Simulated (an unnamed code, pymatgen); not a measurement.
# Powder indexing, worked

The list is the powder pattern of one crystalline phase, taken with neutrons of λ = 2.52 Å. Its formula is YFeRh. Its calculated density is 7.95 g/cm³.

Calculated pattern (pymatgen): kinematic powder neutron diffraction, constant wavelength, bound coherent scattering lengths of natural elements, Lorentz factor 1/(sin² θ cos θ), nuclear scattering alone, no thermal factor. Listed are lines of intensity 0.5 or more between 5° and 120°.

2θ in degrees (relative intensity): 32.817 (14), 39.698 (2.8), 53.687 (22), 57.295 (37), 60.567 (2.5), 65.959 (67), 67.713 (58), 68.801 (52), 69.265 (28), 70.621 (100), 74.881 (53), 85.205 (11), 85.544 (5.4), 88.580 (3.1), 97.432 (4.1), 98.452 (5.5), 105.980 (20), 109.276 (2.8), 115.525 (21), 115.873 (39), 118.481 (20), 118.935 (72)

Find the lattice, the cell and the symmetry.

A cell with orthorhombic axes accounts for every line: 1/d² = h²/a² + k²/b² + l²/c². Least squares over the listed lines gives 1/a² = 0.040044, 1/b² = 0.032109 and 1/c² = 0.018155 Å⁻².

| 2θ (°) | 1/d² obs | hkl | 1/d² calc |
| --- | --- | --- | --- |
| 32.817 | 0.05026 | 011 | 0.05026 |
| 39.698 | 0.07262 | 002 | 0.07262 |
| 53.687 | 0.12843 | 020 | 0.12844 |
| 57.295 | 0.14477 | 112 | 0.14477 |
| 60.567 | 0.16018 | 200 | 0.16018 |
| 65.959 | 0.18664 | 121 | 0.18664 |
| 67.713 | 0.19550 | 013 | 0.19550 |
| 68.801 | 0.20106 | 022 | 0.20105 |
| 69.265 | 0.20344 | 103 | 0.20344 |
| 70.621 | 0.21044 | 211 | 0.21044 |
| 74.881 | 0.23280 | 202 | 0.23280 |
| 85.205 | 0.28861 | 220 | 0.28861 |
| 85.544 | 0.29047 | 004 | 0.29047 |
| 88.580 | 0.30714 | 031 | 0.30714 |
| 97.432 | 0.35568 | 213 | 0.35568 |
| 98.452 | 0.36123 | 222 | 0.36123 |
| 105.980 | 0.40164 | 132 | 0.40164 |
| 109.276 | 0.41891 | 024 | 0.41891 |
| 115.525 | 0.45065 | 204 | 0.45065 |
| 115.873 | 0.45237 | 033 | 0.45237 |
| 118.481 | 0.46513 | 312 | 0.46513 |
| 118.935 | 0.46731 | 231 | 0.46731 |

Cell: a = 4.9972 Å, b = 5.5807 Å, c = 7.4218 Å; volume 207.0 Å³. The axes may be named in another order, which changes the symbols below.

All indices obey h+k+l=2n, so the lattice is body-centred (I). Further conditions: hk0: k=2n (conditions on zones mark glide planes, those on rows screw axes). Absences alone leave I2mb, Im2a, Imma and Immb; intensities must choose among them.

Z = ρV/(1.6605 M) = 7.95 × 207.0/(1.6605 × 247.66) = 4.00, so Z = 4.

The structure behind the pattern is YFeRh in Imma (no. 74):

| site | atom | x | y | z |
| --- | --- | --- | --- | --- |
| 4a | Rh | 0 | 0 | 0 |
| 4e | Y | 0 | 1/4 | 0.6200 |
| 4c | Fe | 1/4 | 1/4 | 1/4 |

A made-up structure: cell and coordinates come from a PBE relaxation of a made-up starting structure.

Measured cost of the runs behind these results (YFeRh), all on 4 threads of AMD EPYC 9R45 (Zen 5), shared host:

| program | run | level | atoms | k-mesh | cutoff | wall time |
| --- | --- | --- | --- | --- | --- | --- |
| pymatgen | neutron powder pattern | – | – | – | – | 1 s |
| unnamed code | cell relaxation | PBE, spin-polarised | 6 | 7×7×7 | 420 eV | 35 s |

[A formula made up here can match a known compound.]
